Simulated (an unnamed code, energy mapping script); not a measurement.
# Spin model of RbCrBr3 in the perovskite structure from collinear orders

Aim: the exchange couplings of RbCrBr3 in the perovskite structure from the energies of a few collinear orders, and the ordering temperature that they give.

Method: PBEsol with U = 3.32 eV on Cr d, ortho-atomic projectors; plane waves, U on orthogonalised atomic orbitals unless named otherwise, collinear spin, no spin–orbit coupling, in the unnamed code.

Report form: the programs' logs are mostly left out.

## Step 1: Set-up

It takes space group Pm-3m (No. 221, cubic). The conventional cell has a = 5.250 Å, b = 5.250 Å, c = 5.250 Å, α = 90.00°, β = 90.00°, γ = 90.00°. Nearest to Rb lie 12 Br at 3.71 Å. Nearest to Cr lie 6 Br at 2.62 Å. Nearest to Br lie 2 Cr at 2.62 Å and 4 Rb at 3.71 Å. Nearest to Br lie 2 Cr at 2.62 Å and 4 Rb at 3.71 Å. perovskite prototype, lattice guessed from radii. Farther neighbours and most contacts between anions are not listed.

This cell was built for the study (perovskite prototype, lattice guessed from radii), not taken from an experiment; the compound need not form in this structure.

The cell was relaxed beforehand in the unnamed code under PBEsol with U = 3.15 eV on Cr d, ortho-atomic projectors, from parallel moments.

A Hubbard U penalises fractional filling of the shell. It raises the cost of virtual hops to the neighbours, so couplings that rest on such hops usually weaken.

## Step 2: One set of occupation matrices for all orders

A corrected shell can settle in several orbital fillings. One parallel run, with an occupation width a fifth wider than the orders use, therefore is to supply the occupation matrices. All orders start from them.

File input.yaml:

```yaml
crystal:
  lattice:
    - [5.24958987, 5.24958987, 0.0]
    - [-5.24958987, 5.24958987, 0.0]
    - [0.0, 0.0, 5.24958987]
  atoms:
    - { symbol: Rb, position: [0.0, 0.5, 0.5] }
    - { symbol: Rb, position: [0.5, 0.0, 0.5] }
    - { symbol: Cr, position: [0.0, 0.0, 0.0], spin: 3.0 }
    - { symbol: Cr, position: [0.5, 0.5, 0.0], spin: 3.0 }
    - { symbol: Br, position: [0.0, 0.0, 0.5] }
    - { symbol: Br, position: [0.5, 0.5, 0.5] }
    - { symbol: Br, position: [0.25, 0.25, 0.0] }
    - { symbol: Br, position: [0.75, 0.75, 0.0] }
    - { symbol: Br, position: [0.25, 0.75, 0.0] }
    - { symbol: Br, position: [0.75, 0.25, 0.0] }
magnetization:
  spin_polarized: true
kpoints:
  mp_grid: { grid: [5, 5, 7] }
hamiltonian:
  xc: pbesol
  hubbard:
    sites: [{ species: Cr, l: d, u_eff: 3.32 }]
    projectors: ortho-atomic
scf:
  occupations: { method: fermi_dirac, width: 0.06 }
output:
  eigenvalues: true
```

Launch:

```console
$ dft run input.yaml --threads 4 --pin off --max-ram 8192MiB --backend cpu --events-out ev --progress --plain --runs-dir out
```

Wall time 1.9 min (4 threads of Arm Neoverse V2, shared host); peak memory 3 GiB.

Numbers from this step:

* final state: ferromagnetic
* electrons in the corrected shells: 4.749, 4.749 e
* largest moment: 3.715 μB

## Step 3: Run 1 (parallel; cell A, 10 atoms)

Each cell gets its own parallel run on the same mesh, so that most of the mesh error cancels in the differences.

This run holds the same structure in another cell (a 7.424 → 5.250 Å, c 5.250 → 7.424 Å).

File input.yaml:

```yaml
crystal:
  lattice:
    - [0.0, 0.0, 5.24958987]
    - [5.24958987, 5.24958987, 0.0]
    - [-5.24958987, 5.24958987, 0.0]
  atoms:
    - { symbol: Rb, position: [0.5, 0.0, 0.5] }
    - { symbol: Rb, position: [0.5, 0.5, 0.0] }
    - { symbol: Cr, position: [0.0, 0.0, 0.0], spin: 3.0 }
    - { symbol: Cr, position: [0.0, 0.5, 0.5], spin: 3.0 }
    - { symbol: Br, position: [0.5, 0.0, 0.0] }
    - { symbol: Br, position: [0.5, 0.5, 0.5] }
    - { symbol: Br, position: [0.0, 0.25, 0.25] }
    - { symbol: Br, position: [0.0, 0.75, 0.75] }
    - { symbol: Br, position: [0.0, 0.25, 0.75] }
    - { symbol: Br, position: [0.0, 0.75, 0.25] }
magnetization:
  spin_polarized: true
kpoints:
  mp_grid: { grid: [7, 5, 5] }
hamiltonian:
  xc: pbesol
  hubbard:
    sites:
      - { species: Cr, l: d, u_eff: 3.32 }
      - { site: 2, l: d, u_eff: 3.32, starting_ns: [{ spin: up, occupation_matrix: cr3_major }, { spin: down, occupation_matrix: cr3_minor }] }
      - { site: 3, l: d, u_eff: 3.32, starting_ns: [{ spin: up, occupation_matrix: cr4_major }, { spin: down, occupation_matrix: cr4_minor }] }
    projectors: ortho-atomic
    occupation_matrices:
      cr3_major:
        matrix:
          - [0.717, 0.0, 0.0, 0.0, 0.0]
          - [0.0, 0.994, 0.0, 0.0, 0.0]
          - [0.0, 0.0, 0.994, 0.0, 0.0]
          - [0.0, 0.0, 0.0, 0.71, 0.0]
          - [0.0, 0.0, 0.0, 0.0, 0.994]
      cr3_minor:
        matrix:
          - [0.113, 0.0, 0.0, 0.0, 0.0]
          - [0.0, 0.038, 0.0, 0.0, 0.0]
          - [0.0, 0.0, 0.038, 0.0, 0.0]
          - [0.0, 0.0, 0.0, 0.113, 0.0]
          - [0.0, 0.0, 0.0, 0.0, 0.038]
      cr4_major:
        matrix:
          - [0.717, 0.0, 0.0, 0.0, 0.0]
          - [0.0, 0.994, 0.0, 0.0, 0.0]
          - [0.0, 0.0, 0.994, 0.0, 0.0]
          - [0.0, 0.0, 0.0, 0.71, 0.0]
          - [0.0, 0.0, 0.0, 0.0, 0.994]
      cr4_minor:
        matrix:
          - [0.113, 0.0, 0.0, 0.0, 0.0]
          - [0.0, 0.038, 0.0, 0.0, 0.0]
          - [0.0, 0.0, 0.038, 0.0, 0.0]
          - [0.0, 0.0, 0.0, 0.113, 0.0]
          - [0.0, 0.0, 0.0, 0.0, 0.038]
scf:
  occupations: { method: fermi_dirac, width: 0.05 }
output:
  eigenvalues: true
  write_density: true
  write_potential: true
  elf: true
  volumetric_format: npy
```

It took 21 s on 4 threads; peak memory 1.2 GiB.

Spin moment in the sphere by atom:

```csv
atom,spin moment in the sphere (μB)
Rb1,0.00
Rb2,0.00
Cr3,3.72
Cr4,3.72
Br5,-0.06
Br6,-0.06
Br7,-0.06
Br8,-0.06
Br9,-0.06
Br10,-0.06
```

The run ends ferromagnetic.

Spin density in the ac plane at fractional y = 0.000, with atoms of Rb and Cr and Br within 0.2 Å of it.

Values in e/Å³, 19 rows by 14 columns, each cell a mean:
```
 3.5  1.4  0.3  0.1  0.0  0.0  0.0  0.0  0.0  0.0  0.0  0.1  0.6  2.5
 0.8  0.5  0.1  0.0  0.0  0.0  0.0  0.0  0.0  0.0  0.0  0.1  0.3  0.7
 0.1  0.1  0.0  0.0  0.0  0.0  0.0  0.0  0.0  0.0  0.0  0.0  0.1  0.1
 0.0  0.0  0.0  0.0  0.0  0.0  0.0  0.0  0.0  0.0  0.0  0.0  0.0  0.0
 0.0  0.0  0.0  0.0  0.0  0.0  0.0  0.0  0.0  0.0  0.0  0.0  0.0  0.0
 0.0  0.0  0.0  0.0  0.0  0.0  0.0  0.0  0.0  0.0  0.0  0.0  0.0  0.0
 0.0  0.0  0.0  0.0  0.0  0.0  0.0  0.0  0.0  0.0  0.0  0.0  0.0  0.0
 0.0  0.0  0.0  0.0  0.0  0.0  0.0  0.0  0.0  0.0  0.0  0.0  0.0  0.0
 0.0  0.0  0.0  0.0  0.0  0.0  0.0  0.0  0.0  0.0  0.0  0.0  0.0  0.0
 0.0  0.0  0.0  0.0  0.0  0.0  0.0  0.0  0.0  0.0  0.0  0.0  0.0  0.0
 0.0  0.0  0.0  0.0  0.0  0.0  0.0  0.0  0.0  0.0  0.0  0.0  0.0  0.0
 0.0  0.0  0.0  0.0  0.0  0.0  0.0  0.0  0.0  0.0  0.0  0.0  0.0  0.0
 0.0  0.0  0.0  0.0  0.0  0.0  0.0  0.0  0.0  0.0  0.0  0.0  0.0  0.0
 0.0  0.0  0.0  0.0  0.0  0.0  0.0  0.0  0.0  0.0  0.0  0.0  0.0  0.0
 0.0  0.0  0.0  0.0  0.0  0.0  0.0  0.0  0.0  0.0  0.0  0.0  0.0  0.0
 0.1  0.0  0.0  0.0  0.0  0.0  0.0  0.0  0.0  0.0  0.0  0.0  0.0  0.1
 0.3  0.2  0.1  0.0  0.0  0.0  0.0  0.0  0.0  0.0  0.0  0.0  0.1  0.3
 1.8  0.9  0.2  0.0  0.0  0.0  0.0  0.0  0.0  0.0  0.0  0.1  0.4  1.4
 4.9  1.8  0.3  0.1  0.0 -0.1  0.0  0.0 -0.1  0.0  0.0  0.1  0.7  3.4
```
Columns run along a (5.2 Å), rows up along c (7.4 Å). Atoms in or near the plane, at fractional coordinates: Rb at (0.50, 0.50), Cr at (0.00, 0.00), Br at (0.50, 0.00).

ELF in the ac plane at fractional y = 0.000, with atoms of Rb and Cr and Br within 0.2 Å of it. It is the smooth field of the valence electrons, not physical close to the nuclei.

Values, 19 rows by 14 columns, each cell a mean:
```
0.88 0.69 0.23 0.30 0.74 0.74 0.24 0.11 0.49 0.82 0.56 0.16 0.44 0.82
0.54 0.39 0.16 0.25 0.64 0.84 0.83 0.80 0.85 0.78 0.45 0.15 0.25 0.49
0.14 0.13 0.10 0.14 0.40 0.72 0.84 0.86 0.80 0.59 0.24 0.10 0.11 0.14
0.10 0.09 0.07 0.06 0.13 0.36 0.56 0.60 0.48 0.24 0.07 0.06 0.08 0.10
0.08 0.07 0.05 0.03 0.02 0.04 0.06 0.07 0.05 0.03 0.02 0.04 0.06 0.08
0.06 0.05 0.03 0.02 0.02 0.06 0.14 0.16 0.10 0.03 0.01 0.02 0.04 0.05
0.04 0.03 0.02 0.02 0.18 0.54 0.74 0.77 0.67 0.36 0.06 0.01 0.03 0.04
0.02 0.02 0.01 0.11 0.57 0.84 0.86 0.85 0.87 0.76 0.33 0.03 0.01 0.02
0.01 0.01 0.02 0.30 0.77 0.85 0.55 0.37 0.74 0.86 0.59 0.09 0.01 0.01
0.01 0.01 0.02 0.35 0.80 0.83 0.34 0.11 0.64 0.86 0.64 0.12 0.01 0.01
0.01 0.01 0.01 0.20 0.70 0.86 0.77 0.70 0.84 0.83 0.48 0.06 0.01 0.01
0.03 0.02 0.01 0.05 0.38 0.75 0.85 0.86 0.83 0.61 0.17 0.02 0.02 0.03
0.05 0.04 0.02 0.01 0.06 0.25 0.44 0.48 0.36 0.14 0.02 0.02 0.03 0.05
0.07 0.06 0.04 0.02 0.01 0.02 0.03 0.03 0.03 0.02 0.02 0.03 0.05 0.06
0.09 0.08 0.06 0.04 0.06 0.15 0.25 0.28 0.21 0.09 0.04 0.04 0.07 0.09
0.11 0.10 0.08 0.09 0.25 0.58 0.76 0.79 0.70 0.43 0.14 0.08 0.10 0.11
0.29 0.21 0.13 0.19 0.54 0.80 0.88 0.89 0.86 0.71 0.35 0.13 0.16 0.26
0.76 0.57 0.20 0.28 0.70 0.82 0.57 0.46 0.72 0.81 0.51 0.16 0.36 0.70
0.93 0.74 0.24 0.31 0.76 0.66 0.09 0.01 0.32 0.81 0.58 0.16 0.48 0.87
```
Columns run along a (5.2 Å), rows up along c (7.4 Å). Atoms in or near the plane, at fractional coordinates: Rb at (0.50, 0.50), Cr at (0.00, 0.00), Br at (0.50, 0.00).

## Step 4: Compensated +− start in cell A (10 atoms)

This order reverses 4 of the 6 neighbours at 5.25 Å, counted for an average magnetic atom.

input.yaml: that of step 3 with these lines changed.

```diff
@@ -9,3 +9,3 @@
     - { symbol: Cr, position: [0.0, 0.0, 0.0], spin: 3.0 }
-    - { symbol: Cr, position: [0.0, 0.5, 0.5], spin: 3.0 }
+    - { symbol: Cr, position: [0.0, 0.5, 0.5], spin: -3.0 }
     - { symbol: Br, position: [0.5, 0.0, 0.0] }
@@ -26,3 +26,3 @@
       - { site: 2, l: d, u_eff: 3.32, starting_ns: [{ spin: up, occupation_matrix: cr3_major }, { spin: down, occupation_matrix: cr3_minor }] }
-      - { site: 3, l: d, u_eff: 3.32, starting_ns: [{ spin: up, occupation_matrix: cr4_major }, { spin: down, occupation_matrix: cr4_minor }] }
+      - { site: 3, l: d, u_eff: 3.32, starting_ns: [{ spin: up, occupation_matrix: cr4_minor }, { spin: down, occupation_matrix: cr4_major }] }
     projectors: ortho-atomic
```

It took 10 s on 4 threads; peak memory 1.1 GiB.

Spin moment in the sphere by atom:

```csv
atom,spin moment in the sphere (μB)
Rb1,0.00
Rb2,0.00
Cr3,3.69
Cr4,-3.69
Br5,-0.05
Br6,0.05
Br7,0.00
Br8,0.00
Br9,0.00
Br10,0.00
```

The run ends antiferromagnetic, 263.80 meV a magnetic atom above the parallel order of its cell (energies taken at zero occupation width, not the printed F).

Spin density in the ac plane at fractional y = 0.000, with atoms of Rb and Cr and Br within 0.2 Å of it.

Values in e/Å³, 19 rows by 14 columns, each cell a mean:
```
 3.4  1.4  0.3  0.1  0.0  0.0  0.0  0.0  0.0  0.0  0.0  0.1  0.6  2.5
 0.8  0.5  0.1  0.0  0.0  0.0  0.0  0.0  0.0  0.0  0.0  0.1  0.3  0.7
 0.1  0.1  0.0  0.0  0.0  0.0  0.0  0.0  0.0  0.0  0.0  0.0  0.1  0.1
 0.0  0.0  0.0  0.0  0.0  0.0  0.0  0.0  0.0  0.0  0.0  0.0  0.0  0.0
 0.0  0.0  0.0  0.0  0.0  0.0  0.0  0.0  0.0  0.0  0.0  0.0  0.0  0.0
 0.0  0.0  0.0  0.0  0.0  0.0  0.0  0.0  0.0  0.0  0.0  0.0  0.0  0.0
 0.0  0.0  0.0  0.0  0.0  0.0  0.0  0.0  0.0  0.0  0.0  0.0  0.0  0.0
 0.0  0.0  0.0  0.0  0.0  0.0  0.0  0.0  0.0  0.0  0.0  0.0  0.0  0.0
 0.0  0.0  0.0  0.0  0.0  0.0  0.0  0.0  0.0  0.0  0.0  0.0  0.0  0.0
 0.0  0.0  0.0  0.0  0.0  0.0  0.0  0.0  0.0  0.0  0.0  0.0  0.0  0.0
 0.0  0.0  0.0  0.0  0.0  0.0  0.0  0.0  0.0  0.0  0.0  0.0  0.0  0.0
 0.0  0.0  0.0  0.0  0.0  0.0  0.0  0.0  0.0  0.0  0.0  0.0  0.0  0.0
 0.0  0.0  0.0  0.0  0.0  0.0  0.0  0.0  0.0  0.0  0.0  0.0  0.0  0.0
 0.0  0.0  0.0  0.0  0.0  0.0  0.0  0.0  0.0  0.0  0.0  0.0  0.0  0.0
 0.0  0.0  0.0  0.0  0.0  0.0  0.0  0.0  0.0  0.0  0.0  0.0  0.0  0.0
 0.1  0.0  0.0  0.0  0.0  0.0  0.0  0.0  0.0  0.0  0.0  0.0  0.0  0.1
 0.3  0.2  0.1  0.0  0.0  0.0  0.0  0.0  0.0  0.0  0.0  0.0  0.1  0.3
 1.8  0.9  0.2  0.0  0.0  0.0  0.0  0.0  0.0  0.0  0.0  0.1  0.4  1.4
 4.9  1.8  0.3  0.1  0.0 -0.1  0.0  0.0 -0.1  0.0  0.0  0.1  0.7  3.4
```
Columns run along a (5.2 Å), rows up along c (7.4 Å). Atoms in or near the plane, at fractional coordinates: Rb at (0.50, 0.50), Cr at (0.00, 0.00), Br at (0.50, 0.00).

ELF in the ac plane at fractional y = 0.000, with atoms of Rb and Cr and Br within 0.2 Å of it. It is the smooth field of the valence electrons, not physical close to the nuclei.

Ten even steps from '_' (0.01) to '@' (0.93), each cell a mean:
```
@@##::--####::..++%%**..==%%
++==..::**@@%%%%@@%%==..::++
........==##@@@@%%**::......
..______..--++**++::______..
____________________________
____________......__________
________..++##%%##--________
______..**@@@@@@@@%%--______
______--%%@@++--##@@**______
______--%%%%--..**@@**..____
______::##@@%%##@@%%++______
________==%%@@@@%%**..______
__________::==++--..________
____________________________
__________..::::::__________
....____::**%%%%##==..____..
::::..::++%%@@@@@@##--....::
%%**::--##%%**==##%%++..--##
@@##::--%%##____--%%**..++@@
```
Columns run along a (5.2 Å), rows up along c (7.4 Å). Atoms in or near the plane, at fractional coordinates: Rb at (0.50, 0.50), Cr at (0.00, 0.00), Br at (0.50, 0.00).

## Step 5: Mapping onto a Heisenberg model

Each energy difference is a sum of couplings weighted by the pairs that the order reverses. A few near shells are fitted to the differences by least squares. Energies are those extrapolated to zero occupation width, not the free energies F.

The orders that converged (zero: parallel moments in the same cell):

```csv
order,atoms,energy (meV a magnetic atom),moments (μB),moments kept as typed,opposed neighbours at 5.25 Å
parallel,10,0.00,3.72,yes,0
compensated +−,10,263.80,3.69,yes,4
```

Couplings from the energies, with E = −Σ J e·e over ordered pairs:

```csv
pair,distance (Å),neighbours,J (meV)
Cr–Cr,5.25,6,33.0
```

Limits of this fit: with one coupling alone, temperatures are a scale of energy; one energy difference fixes this value, which holds the part of every shell that the order reverses.

In mean field these couplings order at 1531 K.

## Step 6: Finite temperature

Mean field ignores fluctuations and overstates the ordering temperature, so the model is also sampled. The heat capacity peaks where order sets in.

Classical unit spins with these couplings on 6×6×10 copies of a cell that holds the lowest order (720 spins), heat-bath sweeps, cooled from random directions, 1500 sweeps to settle and 4500 measured at each temperature, averaged over 4 runs.

```csv
T (K),order along the lowest pattern,net moment,heat capacity (k_B a spin)
184,0.94,0.94,1.03
314,0.90,0.90,1.10
510,0.82,0.82,1.18
640,0.77,0.77,1.33
771,0.70,0.70,1.44
966,0.55,0.55,1.86
1032,0.47,0.47,2.10
1097,0.37,0.37,2.29
1227,0.17,0.17,0.97
1358,0.11,0.11,0.56
1553,0.08,0.08,0.34
1684,0.07,0.07,0.28
```

The smoothed heat capacity peaks at 1061 K.

## Step 7: Outcome

| Property | Result |
| --- | --- |
| lowest order tried | parallel |
| largest fitted value, Cr–Cr at 5.25 Å | 33.0 meV |
| ordering temperature, mean field | 1531 K |
| heat-capacity peak, Monte Carlo | 1061 K |

Of the orders tried, RbCrBr3 in the perovskite structure prefers parallel moments under PBEsol+U (3.32 eV). Orders that were not tried, spirals among them, may lie lower. The one fitted coupling is the Cr–Cr pair at 5.25 Å, ferromagnetic at 33 meV, across a ligand at about 180°. It also takes up the part of reversed shells that are not fitted, so neither its size nor its rank as a single path is established. The orders also reverse pairs at 7.42 Å, which are not fitted, so the fitted values hold their part too. No fitted order reverses the pairs at 9.09 and 10.50 Å, so their coupling is unknown and is set to zero in the model. 1 energy difference fixes 1 coupling with none to spare, so the fit tests nothing. In the fitted orders moments change by up to 0.57 % against the parallel run of the same cell, so their size stays put. Every order is gapless on its mesh at this level. In a metal exchange reaches farther, and a short model of fixed moments is less apt; where the compound is in fact an insulator, these couplings come from a wrongly metallic state. Monte Carlo puts the peak at 0.69 of the mean-field temperature, since mean field leaves out fluctuations. In tests on simple cubic and body-centred models such peaks lay 5 to 6 % under the bulk value. With one coupling alone these temperatures are a scale of energy; further couplings, frustrating ones above all, would move them. The cell was built from a prototype and relaxed; a distortion that needs a larger cell, or another structure that the compound may prefer, is not captured.

[Logs and program files are shortened in this print: banners, set-up blocks, solver, clock and traceback lines can be left out without a mark of their own.]

[Logs are printed without paths, hosts, clocks, repeated set-up lines and the standing remarks that a program may print on its own settings, such as how far it seeks lower states.]

[Hosts, paths, dates, database ids (printed as entryN), source tags and the programs' standing remarks are cut or masked in the printed files.]

[Where a cell is said to come from a database of computed structures, the database is the Materials Project.]
